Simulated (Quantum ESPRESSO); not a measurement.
# The valence band of AuCu3 as photoemission sees it, part 4 of 11

Aim: the valence spectrum of AuCu3 from He I to hard X-rays, and which orbitals make each feature. Spin–orbit coupling is left out of the bands throughout.

Quantum ESPRESSO 7.5; DFT, LDA, plane waves, ultrasoft GBRV pseudopotentials, scalar-relativistic (the session's first sound run).

So far. Step 2 (The base run: self-consistent run): The run ends at a pressure of -9.32 GPa.

## (4) Projected DOS and spectra (continued)

Shapes are the site's partial DOS without matrix elements, which overweights lines from ligand s bands. Intensity against emission energy less the core level's binding energy, zero at the Fermi level; read off at these points; values in % of the unpolarised maximum:

| emission energy less the core level's binding energy (eV) | Au L-beta5 | Cu L-alpha |
| --- | --- | --- |
| -11.250 | 20.3 | 0.473 |
| -11.000 | 21.8 | 0.506 |
| -10.750 | 23.4 | 0.541 |
| -10.500 | 25.2 | 0.582 |
| -10.250 | 27.2 | 0.627 |
| -10.000 | 29.4 | 0.678 |
| -9.750 | 31.9 | 0.737 |
| -9.500 | 34.5 | 0.805 |
| -9.250 | 37.5 | 0.885 |
| -9.000 | 40.8 | 0.980 |
| -8.750 | 44.4 | 1.09 |
| -8.500 | 48.3 | 1.23 |
| -8.250 | 52.5 | 1.41 |
| -8.000 | 57.1 | 1.63 |
| -7.750 | 62.0 | 1.91 |
| -7.500 | 67.0 | 2.30 |
| -7.250 | 72.2 | 2.85 |
| -7.000 | 77.4 | 3.64 |
| -6.750 | 82.5 | 4.76 |
| -6.500 | 87.2 | 6.22 |
| -6.250 | 91.4 | 7.92 |
| -6.000 | 94.9 | 9.74 |
| -5.750 | 97.5 | 11.6 |
| -5.500 | 99.2 | 13.2 |
| -5.250 | 100.0 | 14.4 |
| -5.000 | 99.7 | 15.9 |
| -4.750 | 98.6 | 18.1 |
| -4.500 | 96.7 | 21.8 |
| -4.250 | 94.2 | 27.5 |
| -4.000 | 91.2 | 36.4 |
| -3.750 | 87.9 | 49.3 |
| -3.500 | 84.3 | 64.8 |
| -3.250 | 80.7 | 79.5 |
| -3.000 | 77.1 | 90.2 |
| -2.750 | 73.4 | 96.5 |
| -2.500 | 69.7 | 99.4 |
| -2.326 | 67.2 | 100.0 |
| -2.250 | 66.1 | 99.6 |
| -2.000 | 62.5 | 95.3 |
| -1.750 | 58.9 | 84.3 |
| -1.500 | 55.4 | 67.0 |
| -1.250 | 51.9 | 48.1 |
| -1.000 | 48.5 | 32.5 |
| -0.750 | 45.1 | 22.1 |
| -0.500 | 42.0 | 15.6 |
| -0.250 | 38.9 | 11.4 |
| 0.000 | 36.1 | 8.38 |
| 0.250 | 33.4 | 6.19 |
| 0.500 | 31.0 | 4.67 |
| 0.750 | 28.7 | 3.66 |
| 1.000 | 26.6 | 2.98 |
| 1.250 | 24.7 | 2.50 |

Sums over each group's atoms; left-over states aren't shared out by site. Site centres, by row:

| group | element | shell | occupied states | centre of occupied part (eV) | centre up to the window's top (eV) |
| --- | --- | --- | --- | --- | --- |
| Au1 | Au | 5d | 9.354 | -4.754 | -4.238 |
| Au1 | Au | 6p | 1.104 | -4.794 | 1.699 |
| Au1 | Au | 6s | 0.616 | -6.126 | 2.059 |
| Cu2 | Cu | 3d | 28.24 | -2.709 | -2.381 |
| Cu2 | Cu | 4p | 3.088 | -4.225 | 3.635 |
| Cu2 | Cu | 4s | 1.33 | -5.574 | 3.518 |

Window up to 12.0 eV. Shell moments, by row:

| element | shell | occupied states an atom | centre of occupied part (eV) | rms width of occupied part (eV) | centre up to the window's top (eV) | rms width up to the window's top (eV) |
| --- | --- | --- | --- | --- | --- | --- |
| Cu | 3d | 9.415 | -2.709 | 1.065 | -2.381 | 1.93 |
| Cu | 4p | 1.029 | -4.225 | 2.197 | 3.635 | 6.137 |
| Cu | 4s | 0.4434 | -5.574 | 2.288 | 3.518 | 6.279 |
| Au | 5d | 9.354 | -4.754 | 1.489 | -4.238 | 2.657 |
| Au | 6p | 1.104 | -4.794 | 2.435 | 1.699 | 6.687 |
| Au | 6s | 0.616 | -6.126 | 2.11 | 2.059 | 7.051 |

Shapes are the site's partial DOS without matrix elements, which overweights lines from ligand s bands. Emission peaks, by row:

| line | energy (eV) | height (%) |
| --- | --- | --- |
| Au L-beta5 | -5.201 | 100 |
| Cu L-alpha | -2.351 | 100 |

Broadened DOS, unweighted empty DOS against E, zero at the Fermi level; read off at these points:

| E (eV) | broadened DOS, unweighted empty DOS (states/eV/cell) |
| --- | --- |
| -0.750 | 3.2e-4 |
| -0.500 | 0.0125 |
| -0.250 | 0.140 |
| 0.000 | 0.555 |
| 0.250 | 1.00 |
| 0.500 | 1.14 |
| 0.750 | 1.09 |
| 1.000 | 1.07 |
| 1.250 | 1.09 |
| 1.500 | 1.04 |
| 1.750 | 0.982 |
| 2.000 | 0.923 |
| 2.250 | 0.899 |
| 2.500 | 0.889 |
| 2.750 | 0.844 |
| 3.000 | 0.755 |
| 3.250 | 0.840 |
| 3.500 | 0.906 |
| 3.750 | 0.918 |
| 4.000 | 0.965 |
| 4.250 | 1.16 |
| 4.500 | 1.24 |
| 4.750 | 1.21 |
| 5.000 | 1.18 |
| 5.250 | 1.06 |
| 5.500 | 1.05 |
| 5.750 | 1.15 |
| 6.000 | 1.02 |
| 6.250 | 0.945 |
| 6.500 | 1.11 |
| 6.750 | 1.21 |
| 7.000 | 1.24 |
| 7.250 | 1.38 |
| 7.500 | 1.47 |
| 7.750 | 1.46 |
| 8.000 | 1.44 |
| 8.250 | 1.44 |
| 8.500 | 1.51 |
| 8.750 | 1.54 |
| 9.000 | 1.50 |
| 9.250 | 1.60 |
| 9.374 | 1.68 |
| 9.500 | 1.66 |
| 9.750 | 1.50 |
| 10.000 | 1.57 |
| 10.250 | 1.50 |
| 10.500 | 1.49 |
| 10.750 | 1.69 |
| 11.000 | 1.87 |
| 11.174 | 1.91 |
| 11.250 | 1.89 |

The spectra weight each projected shell by its atomic cross section (Dirac–Hartree–Slater) and angular factor, for linear light with the analyser at 0° from the polarisation. Broadening, on top of any smearing of the DOS itself: a Gaussian of 0.15 eV and a Lorentzian of 0.05 eV plus 0.03 times the binding energy (full widths), Fermi edge at 77 K. Curves are cut 10 eV under the photon energy, above any shell that the free atom's threshold puts out of reach, or at the lower edge of the window: 11.2 eV at 21.2 eV, 11.5 eV at 150 eV, 11.5 eV at 1486.7 eV and 11.5 eV at 9251.7 eV. Dipole terms alone, which is rough above 3 keV; no background, satellites or final-state effects.

How the area divides among the shells (%):

| shell | 21.2 eV | 150 eV | 1486.7 eV | 9251.7 eV |
| --- | --- | --- | --- | --- |
| Cu 3d | 40.4 | 96.7 | 44.6 | 3.7 |
| Cu 4s | 0.2 | 0.2 | 1.1 | 3.7 |
| Au 5d | 56.7 | 3.0 | 53.1 | 87.6 |
| Au 6s | 0.2 | 0.0 | 0.5 | 3.4 |

At the Fermi level the DOS is 1.06 states/eV a cell, and on the broadened curves Cu 3d holds 38 % of the total there.

## (5) The base run: bands

The bands are solved at chosen points on the fixed potential.

The input, bands.in:

```
&control
  calculation = 'bands'
  prefix = 'pes'
  outdir = './tmp'
  pseudo_dir = './pp'
  verbosity = 'high'
/
&system
  ibrav = 0
  nat = 4
  ntyp = 2
  ecutwfc = 40.0
  ecutrho = 200.0
  occupations = 'smearing'
  nbnd = 46
  smearing = 'fd'
  degauss = 0.00367
/
&electrons
  conv_thr = 2.4e-08
  mixing_beta = 0.5
  electron_maxstep = 120
  diago_full_acc = .true.
/
ATOMIC_SPECIES
Au 196.9666 au_lda_v1.uspp.F.UPF
Cu 63.5460 cu_lda_v1.2.uspp.F.UPF
CELL_PARAMETERS angstrom
 3.740000000 0.000000000 0.000000000
 0.000000000 3.740000000 0.000000000
 0.000000000 0.000000000 3.740000000
ATOMIC_POSITIONS crystal
Au 0.000000000 0.000000000 0.000000000
Cu 0.500000000 0.500000000 0.000000000
Cu 0.500000000 0.000000000 0.500000000
Cu 0.000000000 0.500000000 0.500000000
K_POINTS crystal
92
 0.00000000 0.00000000 0.00000000 1
 0.00000000 0.03333333 0.00000000 1
 0.00000000 0.06666667 0.00000000 1
 0.00000000 0.10000000 0.00000000 1
 0.00000000 0.13333333 0.00000000 1
 0.00000000 0.16666667 0.00000000 1
 ! [... 84 more points ...]
 0.50000000 0.50000000 0.03333333 1
 0.50000000 0.50000000 0.00000000 1
```

The run is started by

```bash
$ OMP_NUM_THREADS=1 mpirun -n 4 pw.x -nk 4 -in bands.in > bands.out
```

The log of the run:

```text
[banner, memory and clock lines left out]
Program PWSCF v.7.5 starts

          URL

     Atomic positions and unit cell read from directory:
     ./tmp/pes.save/

     Message from routine setup:
     using ibrav=0 with symmetry is DISCOURAGED, use correct ibrav instead

     G-vector sticks info

     bravais-lattice index     =            0
     lattice parameter (alat)  =       7.0676  a.u.
     unit-cell volume          =     353.0298 (a.u.)^3
     number of atoms/cell      =            4
     number of atomic types    =            2
     number of electrons       =        68.00
     number of Kohn-Sham states=           46
     kinetic-energy cutoff     =      40.0000  Ry
     charge density cutoff     =     200.0000  Ry
     Exchange-correlation= SLA  PZ   NOGX NOGC
                           (   1   1   0   0   0   0   0)

     celldm(1)=   7.067576  celldm(2)=   0.000000  celldm(3)=   0.000000
     celldm(4)=   0.000000  celldm(5)=   0.000000  celldm(6)=   0.000000

     crystal axes: (cart. coord. in units of alat)
               a(1) = (   1.000000   0.000000   0.000000 )
               a(2) = (   0.000000   1.000000   0.000000 )
               a(3) = (   0.000000   0.000000   1.000000 )

     reciprocal axes: (cart. coord. in units 2 pi/alat)
               b(1) = (  1.000000  0.000000  0.000000 )
               b(2) = (  0.000000  1.000000  0.000000 )
               b(3) = (  0.000000  0.000000  1.000000 )

     PseudoPot. # 1 for Au read from file:
     ./pp/au_lda_v1.uspp.F.UPF
     Pseudo is Ultrasoft + core correction, Zval = 11.0
     Generated by new atomic code, or converted to UPF format
     Using radial grid of  985 points,  7 beta functions with:
                l(1) =   0
                l(2) =   0
                l(3) =   1
                l(4) =   1
                l(5) =   2
                l(6) =   2
                l(7) =   3
     Q(r) pseudized with  6 coefficients,  rinner =    1.900   1.900   1.900
                                                       1.900   1.900   1.900
                                                       1.900

     PseudoPot. # 2 for Cu read from file:
     ./pp/cu_lda_v1.2.uspp.F.UPF
     Pseudo is Ultrasoft + core correction, Zval = 19.0
     Generated by new atomic code, or converted to UPF format
     Using radial grid of  867 points,  6 beta functions with:
                l(1) =   0
                l(2) =   0
                l(3) =   1
                l(4) =   1
                l(5) =   2
                l(6) =   2
     Q(r) pseudized with  8 coefficients,  rinner =    1.150   1.150   1.150
                                                       1.150   1.150

     atomic species   valence    mass     pseudopotential
     Au               11.00   196.96660     Au( 1.00)
     Cu               19.00    63.54600     Cu( 1.00)

     48 Sym. Ops., with inversion, found

                                    s                        frac. trans.

      isym =  1     identity

 cryst.   s( 1) = (     1          0          0      )
                  (     0          1          0      )
                  (     0          0          1      )

 cart.    s( 1) = (  1.0000000  0.0000000  0.0000000 )
                  (  0.0000000  1.0000000  0.0000000 )
                  (  0.0000000  0.0000000  1.0000000 )

      isym =  2     180 deg rotation - cart. axis [0,0,1]

 cryst.   s( 2) = (    -1          0          0      )
                  (     0         -1          0      )
                  (     0          0          1      )

 cart.    s( 2) = ( -1.0000000  0.0000000  0.0000000 )
                  (  0.0000000 -1.0000000  0.0000000 )
                  (  0.0000000  0.0000000  1.0000000 )

      isym =  3     180 deg rotation - cart. axis [0,1,0]

 cryst.   s( 3) = (    -1          0          0      )
                  (     0          1          0      )
                  (     0          0         -1      )

 cart.    s( 3) = ( -1.0000000  0.0000000  0.0000000 )
                  (  0.0000000  1.0000000  0.0000000 )
                  (  0.0000000  0.0000000 -1.0000000 )

      isym =  4     180 deg rotation - cart. axis [1,0,0]

 cryst.   s( 4) = (     1          0          0      )
                  (     0         -1          0      )
                  (     0          0         -1      )

 cart.    s( 4) = (  1.0000000  0.0000000  0.0000000 )
                  (  0.0000000 -1.0000000  0.0000000 )
                  (  0.0000000  0.0000000 -1.0000000 )

      isym =  5     180 deg rotation - cart. axis [1,1,0]

 cryst.   s( 5) = (     0          1          0      )
[...]
cart.    s( 5) = (  0.0000000  1.0000000  0.0000000 )
[...]
isym =  6     180 deg rotation - cart. axis [1,-1,0]

 cryst.   s( 6) = (     0         -1          0      )
[...]
cart.    s( 6) = (  0.0000000 -1.0000000  0.0000000 )
[...]
isym =  7      90 deg rotation - cart. axis [0,0,-1]

 cryst.   s( 7) = (     0         -1          0      )
[...]
cart.    s( 7) = (  0.0000000  1.0000000  0.0000000 )
[...]
isym =  8      90 deg rotation - cart. axis [0,0,1]

 cryst.   s( 8) = (     0          1          0      )
[...]
cart.    s( 8) = (  0.0000000 -1.0000000  0.0000000 )
[...]
isym =  9     180 deg rotation - cart. axis [1,0,1]

 cryst.   s( 9) = (     0          0          1      )
[...]
cart.    s( 9) = (  0.0000000  0.0000000  1.0000000 )
[...]
isym = 10     180 deg rotation - cart. axis [-1,0,1]

 cryst.   s(10) = (     0          0         -1      )
[...]
cart.    s(10) = (  0.0000000  0.0000000 -1.0000000 )
[...]
isym = 11      90 deg rotation - cart. axis [0,1,0]

 cryst.   s(11) = (     0          0         -1      )
[...]
cart.    s(11) = (  0.0000000  0.0000000  1.0000000 )
[...]
isym = 12      90 deg rotation - cart. axis [0,-1,0]

 cryst.   s(12) = (     0          0          1      )
[...]
cart.    s(12) = (  0.0000000  0.0000000 -1.0000000 )
[...]
isym = 13     180 deg rotation - cart. axis [0,1,1]

 cryst.   s(13) = (    -1          0          0      )
[...]
cart.    s(13) = ( -1.0000000  0.0000000  0.0000000 )
[...]
isym = 14     180 deg rotation - cart. axis [0,1,-1]

 cryst.   s(14) = (    -1          0          0      )
[...]
cart.    s(14) = ( -1.0000000  0.0000000  0.0000000 )
[...]
k(   89) = (   0.5000000   0.5000000   0.1000000), wk =   0.0217391
        k(   90) = (   0.5000000   0.5000000   0.0666667), wk =   0.0217391
        k(   91) = (   0.5000000   0.5000000   0.0333333), wk =   0.0217391
        k(   92) = (   0.5000000   0.5000000   0.0000000), wk =   0.0217391

     Dense  grid:    16879 G-vectors     FFT dimensions: (  32,  32,  32)

     Smooth grid:    12053 G-vectors     FFT dimensions: (  30,  30,  30)

     Dynamical RAM for                 wfc:       1.06 MB

     Dynamical RAM for     wfc (w. buffer):       1.06 MB

     Dynamical RAM for           str. fact:       0.52 MB

     Dynamical RAM for           local pot:       0.00 MB

     Dynamical RAM for          nlocal pot:       1.82 MB

     Dynamical RAM for                qrad:       4.24 MB

     Dynamical RAM for          rho,v,vnew:       1.52 MB

     Dynamical RAM for           G-vectors:       1.06 MB

     Dynamical RAM for          h,s,v(r/c):       0.39 MB

     Dynamical RAM for          <psi|beta>:       0.06 MB

     Dynamical RAM for                 psi:       2.12 MB

     Dynamical RAM for                hpsi:       2.12 MB

     Dynamical RAM for                spsi:       2.12 MB

     Dynamical RAM for      wfcinit/wfcrot:       2.17 MB

     Dynamical RAM for           addusdens:      23.05 MB

     Check: negative core charge=   -0.000010

     The potential is recalculated from file :
     ./tmp/pes.save/charge-density

     Starting wfcs are   48 randomized atomic wfcs

     Band Structure Calculation
     Davidson diagonalization with overlap

     Computing kpt #:     1  of    23 on this pool

     Computing kpt #:     2  of    23 on this pool

     Computing kpt #:     3  of    23 on this pool

     Computing kpt #:     4  of    23 on this pool

     Computing kpt #:     5  of    23 on this pool

     Computing kpt #:     6  of    23 on this pool

     Computing kpt #:     7  of    23 on this pool

     Computing kpt #:     8  of    23 on this pool

     Computing kpt #:     9  of    23 on this pool

     Computing kpt #:    10  of    23 on this pool

     Computing kpt #:    11  of    23 on this pool

     Computing kpt #:    12  of    23 on this pool

     Computing kpt #:    13  of    23 on this pool

     Computing kpt #:    14  of    23 on this pool

     Computing kpt #:    15  of    23 on this pool

     Computing kpt #:    16  of    23 on this pool

     Computing kpt #:    17  of    23 on this pool

     Computing kpt #:    18  of    23 on this pool

     Computing kpt #:    19  of    23 on this pool

     Computing kpt #:    20  of    23 on this pool

     Computing kpt #:    21  of    23 on this pool

     Computing kpt #:    22  of    23 on this pool

     Computing kpt #:    23  of    23 on this pool

     ethr =  3.53E-11,  avg # of iterations = 48.0

     End of band structure calculation

          k = 0.0000 0.0000 0.0000 (  1503 PWs)   bands (ev):

   -95.8855 -95.8766 -95.8766 -53.7512 -53.7512 -53.7512 -53.7244 -53.7244
   -53.7244 -53.6993 -53.6993 -53.6993   5.9160   9.2312   9.2312  10.0596
    10.0596  10.0596  11.0595  12.5223  12.5223  12.5223  13.3998  13.3998
    13.9983  14.0511  14.0511  14.1562  14.1562  14.1562  14.3044  14.3044
    14.3044  16.8774  16.8774  16.8774  21.7278  23.1877  23.1877  26.6215
    26.6215  26.6215  28.5383  28.5383  28.5383  33.7833

          k = 0.0000 0.0333 0.0000 (  1507 PWs)   bands (ev):

   -95.8855 -95.8767 -95.8766 -53.7511 -53.7511 -53.7511 -53.7244 -53.7244
   -53.7244 -53.6994 -53.6994 -53.6994   5.9296   9.2365   9.2379  10.0624
    10.0630  10.0630  11.0629  12.5185  12.5250  12.5250  13.3951  13.4014
    13.9948  14.0451  14.0473  14.1408  14.1408  14.1563  14.2797  14.2797
    14.3043  16.7897  16.9238  16.9238  21.7764  23.1821  23.2524  26.5991
    26.6175  26.6175  28.4568  28.5033  28.5033  33.7580

          k = 0.0000 0.0667 0.0000 (  1499 PWs)   bands (ev):

   -95.8854 -95.8767 -95.8766 -53.7509 -53.7509 -53.7507 -53.7245 -53.7245
   -53.7244 -53.6999 -53.6995 -53.6995   5.9701   9.2521   9.2576  10.0709
    10.0732  10.0732  11.0730  12.5073  12.5331  12.5331  13.3812  13.4063
    13.9837  14.0273  14.0371  14.0834  14.0834  14.1563  14.2237  14.2237
    14.3043  16.5462  17.0564  17.0564  21.8939  23.1653  23.4559  26.5346
    26.5973  26.5973  28.2295  28.4145  28.4145  33.6877

          k = 0.0000 0.1000 0.0000 (  1491 PWs)   bands (ev):

   -95.8853 -95.8768 -95.8766 -53.7505 -53.7505 -53.7501 -53.7246 -53.7246
[...]
26.5373  26.5373  27.8964  28.3159  28.3159  33.5864

          k = 0.0000 0.1333 0.0000 (  1478 PWs)   bands (ev):

[...]
26.4048  26.4048  27.5015  28.2632  28.2632  33.4658

          k = 0.0000 0.1667 0.0000 (  1478 PWs)   bands (ev):

[...]
26.1797  26.1797  27.0855  28.2962  28.2962  33.3375

          k = 0.0000 0.2000 0.0000 (  1486 PWs)   bands (ev):

[...]
25.8695  26.0380  26.7082  28.4219  28.4219  33.2092

          k = 0.0000 0.2333 0.0000 (  1506 PWs)   bands (ev):

[...]
25.8483  25.9037  26.6762  28.6270  28.6270  33.0855

          k = 0.0000 0.2667 0.0000 (  1506 PWs)   bands (ev):

[...]
25.5981  25.7801  27.2909  28.8957  28.8957  32.9720

          k = 0.0000 0.3000 0.0000 (  1506 PWs)   bands (ev):

[...]
25.2336  25.6706  28.0721  29.2158  29.2158  32.8695

          k = 0.0000 0.3333 0.0000 (  1510 PWs)   bands (ev):

[...]
24.8720  25.5771  28.8950  29.5789  29.5789  32.7805

          k = 0.0000 0.3667 0.0000 (  1518 PWs)   bands (ev):

[...]
24.5324  25.5008  29.7292  29.9788  29.9788  32.7063

          k = 0.0000 0.4000 0.0000 (  1502 PWs)   bands (ev):

[...]
24.2206  25.4420  30.4107  30.4107  30.5497  32.6478

          k = 0.0000 0.4333 0.0000 (  1502 PWs)   bands (ev):

[...]
23.9379  25.4003  30.8700  30.8700  31.3109  32.6055

          k = 0.0000 0.4667 0.0000 (  1498 PWs)   bands (ev):

[...]
23.6854  25.3754  31.3522  31.3522  31.9162  32.3833

          k = 0.0000 0.5000 0.0000 (  1510 PWs)   bands (ev):

[...]
23.4959  25.3671  31.8017  31.8017  31.9171  31.9171

[...]
k = 0.4333 0.5000 0.0000 (  1504 PWs)   bands (ev):

[...]
26.3472  26.4069  26.8303  26.9498  32.6287  34.1460

          k = 0.4667 0.5000 0.0000 (  1508 PWs)   bands (ev):

[...]
26.1168  26.1544  26.3798  26.8259  33.4172  34.1582

          k = 0.5000 0.5000 0.0000 (  1516 PWs)   bands (ev):

[...]
25.9853  26.0830  26.0830  26.7825  34.1570  34.1570

          k = 0.4667 0.4667 0.0000 (  1506 PWs)   bands (ev):

[...]
26.0885  26.1912  26.6350  26.8844  33.1465  33.9896

          k = 0.4333 0.4333 0.0000 (  1514 PWs)   bands (ev):

[...]
26.1043  26.4008  27.2809  27.4190  32.1369  33.2834

          k = 0.4000 0.4000 0.0000 (  1516 PWs)   bands (ev):

[...]
26.1300  26.4786  27.9157  28.2434  31.1509  32.2563

          k = 0.3667 0.3667 0.0000 (  1514 PWs)   bands (ev):

[...]
10.5287  10.5362  11.4152  12.0678  12.1840  12.2100  12.4521  12.6307
    12.7813  13.0720  13.3004  13.4049  13.4109  13.5859  13.5901  13.7620
    14.1017  15.3210  15.6951  18.0439  22.3703  23.8122  25.2667  25.4214
    26.1647  26.5091  28.6463  29.0845  30.1918  31.2028

          k = 0.3333 0.3333 0.0000 (  1506 PWs)   bands (ev):

   -95.8820 -95.8788 -95.8778 -53.7477 -53.7380 -53.7375 -53.7314 -53.7270
   -53.7221 -53.7127 -53.7106 -53.6997   8.2985   9.6407  10.3473  10.4022
    10.4079  10.5083  11.4146  12.1676  12.2125  12.2570  12.5406  12.6756
    12.8813  12.9901  13.3628  13.4883  13.5012  13.6611  13.6768  13.8311
    13.9178  15.4145  15.7626  18.8648  21.6760  23.5448  25.4938  25.5668
    26.2072  26.5122  29.2626  29.3169  29.9301  30.3047

[... further rows ...]
```

Elapsed: 20 s, on 4 MPI ranks of Intel Xeon at 2.60GHz (Ice Lake), shared host; 78 s of CPU time.

Electronic bands along the path, in eV, zero at the Fermi level; # counts the bands kept:

| point | #19 | #20 | #21 | #22 | #23 | #24 | #25 | #26 |
| --- | --- | --- | --- | --- | --- | --- | --- | --- |
| Γ | -1.36 | -1.36 | -1.36 | 1.22 | 1.22 | 1.22 | 6.07 | 7.53 |
| 0.47 of the way | -1.71 | -1.50 | -1.36 | -1.26 | 2.83 | 2.83 | 6.73 | 7.28 |
| X | -1.98 | -1.91 | -1.50 | -1.36 | 5.81 | 5.81 | 6.57 | 6.57 |
| 0.47 of the way | -1.75 | -1.73 | -1.60 | -1.56 | 2.42 | 2.94 | 6.99 | 7.21 |
| M | -2.23 | -2.14 | -0.50 | -0.50 | -0.39 | 0.36 | 8.62 | 9.49 |
| 0.47 of the way | -1.84 | -1.81 | -1.70 | 0.01 | 0.27 | 4.68 | 5.01 | 7.52 |
| Γ | -1.36 | -1.36 | -1.36 | 1.22 | 1.22 | 1.22 | 6.07 | 7.53 |
| 0.47 of the way | -1.60 | -1.53 | -1.53 | 1.05 | 1.06 | 1.06 | 6.45 | 6.95 |
| R | -1.57 | -1.57 | -1.10 | -1.08 | -1.08 | -1.08 | 2.52 | 4.13 |
| 0.47 of the way | -1.68 | -1.68 | -1.59 | -1.52 | 1.91 | 2.04 | 3.57 | 4.35 |
| X | -1.98 | -1.91 | -1.50 | -1.36 | 5.81 | 5.81 | 6.57 | 6.57 |
| jump to R | -1.57 | -1.57 | -1.10 | -1.08 | -1.08 | -1.08 | 2.52 | 4.13 |
| 0.47 of the way | -1.81 | -1.80 | -0.61 | -0.61 | -0.47 | -0.06 | 4.79 | 5.33 |
| M | -2.23 | -2.14 | -0.50 | -0.50 | -0.39 | 0.36 | 8.62 | 9.49 |

Of the bands kept, 3 cross the Fermi level on this path.

(Continued in part 5 of 11.)

[Logs are printed without paths, hosts, clocks, repeated set-up lines and the standing remarks that a program may print on its own settings, such as how far it seeks lower states.]

[Hosts, paths, dates, database ids (printed as entryN), source tags and the programs' standing remarks are cut or masked in the printed files.]

[Maps of the electrostatic potential energy from the unnamed code leave out the sawtooth potential of an applied field or a dipole correction, so their vacuum need not be flat; work functions include it.]

[Peak lists hold at most the 14 tallest peaks of each spectrum; further lines can be left out.]
